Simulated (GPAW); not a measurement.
# 2H-CrSe2 monolayer: simulated STM images, part 2 of 2

Wanted: filled- and empty-state images of 2H-CrSe2 monolayer, with its work function.

GPAW 26.7.0; GPAW, PAW setups; layer in a repeated cell with vacuum, relaxation of atoms and in-plane cell (the session's first sound run).

So far. Step 2 (Relaxation): The relaxation lowered the energy of the cell by 0.0529 eV (energies extrapolated to zero smearing; the optimiser's log prints free energies). The largest force left on a free atom is 0.019 eV/Å.

**3. The slab's potential (continued)**

Local density of states summed over the bias window over a1 and a2. Sample bias -1 V, constant height 4.0 Å over the top atom.

Values in units of 1e-6 arbitrary, 15 rows by 15 columns:
```
2.0 2.1 2.3 2.4 2.4 2.4 2.4 2.4 2.4 2.4 2.4 2.4 2.3 2.1 2.0
2.1 2.3 2.4 2.4 2.4 2.5 2.4 2.4 2.5 2.4 2.4 2.4 2.3 2.1 2.1
2.3 2.4 2.4 2.5 2.5 2.4 2.4 2.4 2.5 2.5 2.4 2.4 2.3 2.2 2.2
2.4 2.4 2.4 2.5 2.5 2.5 2.5 2.5 2.5 2.4 2.4 2.4 2.3 2.3 2.3
2.4 2.4 2.5 2.4 2.5 2.5 2.5 2.4 2.5 2.4 2.4 2.3 2.2 2.2 2.3
2.4 2.4 2.4 2.4 2.5 2.5 2.4 2.4 2.4 2.4 2.3 2.2 2.1 2.2 2.3
2.3 2.4 2.4 2.4 2.5 2.4 2.4 2.4 2.3 2.3 2.2 2.2 2.2 2.2 2.3
2.3 2.4 2.5 2.5 2.5 2.5 2.4 2.3 2.2 2.2 2.2 2.2 2.2 2.2 2.2
2.4 2.4 2.4 2.5 2.4 2.4 2.4 2.3 2.2 2.2 2.2 2.2 2.2 2.2 2.3
2.4 2.4 2.4 2.4 2.4 2.4 2.3 2.2 2.2 2.2 2.2 2.2 2.2 2.2 2.3
2.4 2.4 2.4 2.4 2.4 2.3 2.2 2.2 2.2 2.2 2.2 2.2 2.2 2.2 2.3
2.3 2.3 2.3 2.3 2.3 2.2 2.1 2.2 2.2 2.2 2.2 2.2 2.1 2.2 2.3
2.1 2.1 2.1 2.2 2.3 2.2 2.2 2.2 2.2 2.2 2.2 2.2 2.2 2.3 2.2
2.0 2.0 2.1 2.2 2.3 2.3 2.3 2.3 2.2 2.3 2.3 2.3 2.3 2.2 2.1
2.0 2.0 2.1 2.3 2.4 2.4 2.4 2.3 2.3 2.4 2.4 2.4 2.3 2.1 2.0
```
Columns: a1 from 0 to 0.933; rows upwards: a2 from 0 to 0.933.

Tip height over the top atom over a1 and a2. Sample bias 1.5 V, constant current at the mean current 4.0 Å over the top atom.

Ten even steps from '_' (3.989 Å) to '@' (4.020 Å):
```
::........::------::........::
......::----::::----::........
....::==++::..::++==::........
....--++==....==++--....::--::
::::--::..__..::--::::==####==
----::........::----++%%@@%%++
++--::::==::::--++**##%%%%##**
++----++++----++**************
--::--==--::--****++----++****
::..::::..::++##**--::--**##++
..........==%%%%**----**%%%%==
........::##@@%%**++**%%@@##::
........--##%%##****##%%##--..
::::....::==++******++==::....
::::......::--++++--::......::
```
Columns: a1 from 0 to 0.933; rows upwards: a2 from 0 to 0.933.

Local density of states summed over the bias window over a1 and a2. Sample bias 1.5 V, constant height 4.0 Å over the top atom.

Ten even steps from '0' (1.72 × 1e-5 arbitrary) to '9' (1.85 × 1e-5 arbitrary):
```
222123343321222
222334334332222
113453235431122
123541145321343
234310134324774
433211233458985
543343345678876
534554356666666
433433466544566
223322576434675
112114886446884
122137986568973
222247876678742
222234566654322
322112455421122
```
Columns: a1 from 0 to 0.933; rows upwards: a2 from 0 to 0.933.

The layer is gapped, so the Fermi level lies somewhere inside the gap, set by smearing and numerics, and these work functions are no property of the material; the band edges below the vacuum level are. The potential is flat to 2.3e-4 eV/Å where it is read, so the vacuum is wide enough.

**4. A changed run**

One more run, with changed settings.

Input file run.py:

```python
import json
import numpy as np
from ase import Atoms
from gpaw import GPAW, PW

slab = Atoms(
    ['Se', 'Cr', 'Se'],
    positions=[
        [0.00000, 1.85339, 7.00000],
        [-0.00000, 0.00000, 8.57473],
        [0.00000, 1.85339, 10.14948]],
    cell=[[3.21017, -0.0, 0.0], [-1.60508, 2.78008, 0.0], [0.0, 0.0, 17.1495]],
    pbc=[True, True, False])

slab.calc = GPAW(mode=PW(400), xc='pbe96', kpts={'size': (12, 12, 1), 'gamma': True},
                 occupations={'name': 'fermi-dirac', 'width': 0.05}, nbands='160%',
                 convergence={'density': 1e-05}, maxiter=50,
                 poissonsolver={'dipolelayer': 'xy'},
                 symmetry={'tolerance': 1e-3}, txt='slab.txt')
result = {}
energy = slab.get_potential_energy()
fermi = slab.calc.get_fermi_level()
v = slab.calc.get_electrostatic_potential().mean((0, 1)) - fermi
n = slab.calc.get_pseudo_density().mean((0, 1))
L = slab.cell[2, 2]
z = np.arange(len(v)) * L / len(v)
low, high = slab.positions[:, 2].min(), slab.positions[:, 2].max()
below, above = np.interp([low - 4.8, high + 4.8], z, v)
slopes = [np.interp(x, z, np.gradient(v, z)) for x in (low - 4.8, high + 4.8)]
eps = np.array([[slab.calc.get_eigenvalues(k, s) for k in range(len(slab.calc.get_ibz_k_points()))]
                for s in range(slab.calc.get_number_of_spins())]) - fermi
top, bottom = eps[eps < 0].max(), eps[eps > 0].min()
dipole = slab.get_dipole_moment()[2]
print(f'energy {energy:.4f} eV, Fermi level {fermi:.4f} eV, dipole {dipole:.5f} e A')
print(f'potential 4.8 A off the faces, from the Fermi level: lower {below:.4f} eV, upper {above:.4f} eV')
print(f'slope of the potential there: lower {slopes[0]:.5f}, upper {slopes[1]:.5f} eV/A')
print(f'nearest levels on the mesh: {top:.4f} and {bottom:.4f} eV')
print('magnetic moment', round(slab.get_magnetic_moment(), 3))
result.update(energy=energy, fermi=fermi, dipole=dipole, below=below, above=above, slopes=slopes, edges=[top, bottom],
              z=z.tolist(), v=v.tolist(), n=n.tolist(), positions=slab.positions.tolist(),
              forces=slab.get_forces(apply_constraint=False).tolist(), moments=slab.get_magnetic_moments().tolist())
json.dump(result, open('result.json', 'w'))
```

Started as:

```sh
> OMP_NUM_THREADS=1 OPENBLAS_NUM_THREADS=1 python run.py
```

Run time: 0.61 s. Hardware: 1 thread of Intel Xeon Platinum 8488C (Sapphire Rapids), shared host; peak memory 0.1 GiB.

The input was rejected at the start.

The program's message: “NameError: Unknown functional: pbe96.”

The change that led to it: xc = "pbe96".

**5. What came out**

```json
{"work function, both faces (Fermi level placed in the gap by the smearing)": "4.91 eV", "ionisation energy from the upper face (highest filled level on the mesh)": "5.28 eV", "electron affinity from the upper face (lowest empty Kohn-Sham level on the mesh)": "4.53 eV", "dipole along the normal": "2.3e-5 e Å, near the numerical noise", "corrugation at -2 V": "0.187 Å", "corrugation at -1 V": "0.0971 Å as printed, 0.074 Å or less without short-wave noise", "corrugation at 1.5 V": "0.0312 Å as printed, 0.020 Å or less without short-wave noise"}
```

In words: At -1 V and 1.5 V GPAW's map carries short-wave noise, which can't be real at this height: without waves under 1.5 Å it spans 0.074 Å against 0.097 Å printed and 0.020 Å against 0.031 Å printed. The reading below uses the filtered value, which may still be too high. The corrugation at constant current is largest at -2 V, where the tip height varies by 0.19 Å over the cell. Negative sample bias images filled states, positive bias empty ones. The levels nearest the Fermi level on the mesh lie 0.742 eV apart, so the slab is gapped there: the smearing puts the Fermi level inside the gap, and from either face the ionisation energy is the work function plus 0.37 eV. Both are Kohn-Sham levels on the mesh, and semilocal gaps are too small, so the affinity tends to come out too large and the ionisation energy too small. The images are of Tersoff-Hamann type: an s-wave tip, no tip-sample forces, heights closer than in a microscope. Biases count from a Fermi level whose place in the gap is arbitrary, so only their reach past the band edges has a meaning. The runs had no spin polarisation, so a magnetic state, which thin layers of d-metal atoms can have, wasn't tested. The layer's cell and atoms come from the relaxation; spin-orbit coupling and temperature are left out.

[Logs are printed without paths, hosts, clocks, repeated set-up lines and the standing remarks that a program may print on its own settings, such as how far it seeks lower states.]

[Hosts, paths, dates, database ids (printed as entryN), source tags and the programs' standing remarks are cut or masked in the printed files.]
